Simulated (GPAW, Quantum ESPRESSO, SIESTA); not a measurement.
# zincblende ZnSe: pressure against volume, fitted and tested on a withheld row

System: zincblende ZnSe, 1 Zn and 1 Se in the cell, space group F-43m.

Method: Kohn-Sham DFT, PBE, GBRV 1.5 ultrasoft pseudopotentials, plane waves (Quantum ESPRESSO 7.5). Settings shared by all rows: setting pp gbrv-pbe-1.5, setting xc PBE, setting ecut 45, setting ecutrho 270, setting stress on, setting alpha 0.7, setting mix plain, setting width 0.01, setting sym 1, setting ε 1.00e-8, setting k (7, 7, 7), 7×7×7 k-mesh.

Each row is one run; the cell is scaled evenly and the fractional positions agree within 0.0002.

Results; the value marked ? is withheld (times on 2 MPI ranks of Arm Neoverse V2, shared host):

| volume (Å³/atom) | pressure (GPa) | time |
| --- | --- | --- |
| 21.749 | 5.343 | 4.5 s |
| 22.221 | 3.741 | 6.1 s |
| 22.694 | 2.274 | 6.1 s |
| 23.167 | 0.951 | 6.2 s |
| 23.64 | -0.235 | 6.5 s |
| 24.113 | ? | 6.6 s |
| 24.586 | -2.410 | 7.8 s |
| 25.058 | -3.265 | 7.9 s |
| 25.531 | -4.024 | 8 s |

Q: What pressure should the row at volume = 24.113 Å³/atom hold? Fit a suitable law to the other rows.

**Law.** The bulk modulus is B = −dP/d ln V, and it changes with volume, so the pressure is fitted as a parabola in u = ln(V/23.64). In symbols, P = c0 + c1 u + c2 u², with pressure in GPa.

**Fit.** Least squares on 8 rows gives c0 = -0.27195, c1 = -57.8456 and c2 = 114.125.

| volume (Å³/atom) | u | computed | fit | computed − fit |
| --- | --- | --- | --- | --- |
| 21.749 | -0.083372 | 5.343 | 5.3441 | -0.0011 |
| 22.221 | -0.061902 | 3.741 | 3.7461 | -0.0051 |
| 22.694 | -0.04084 | 2.274 | 2.2808 | -0.0068 |
| 23.167 | -0.020211 | 0.951 | 0.9438 | 0.0072 |
| 23.64 | 0 | -0.235 | -0.2720 | 0.0370 |
| 24.586 | 0.039237 | -2.410 | -2.3659 | -0.0441 |
| 25.058 | 0.058253 | -3.265 | -3.2544 | -0.0106 |
| 25.531 | 0.076953 | -4.024 | -4.0475 | 0.0235 |

At V = 23.64, where u = 0, the slope gives B = −dP/d ln V = 57.8 GPa. The fit crosses zero pressure at u = -0.00466, V = 23.53 Å³/atom.

**Prediction.** At volume = 24.113 Å³/atom, u = 0.019811, so the law predicts -1.3731 GPa. The computed value is -1.262 GPa, 0.1111 above the prediction (8.1 % of it). The row lies between fitted rows, so this is an interpolation. The miss is 4.9 times the rms residual of the fit, 0.0226.

[Hosts, paths, dates, database ids (printed as entryN), source tags and the programs' standing remarks are cut or masked in the printed files.]
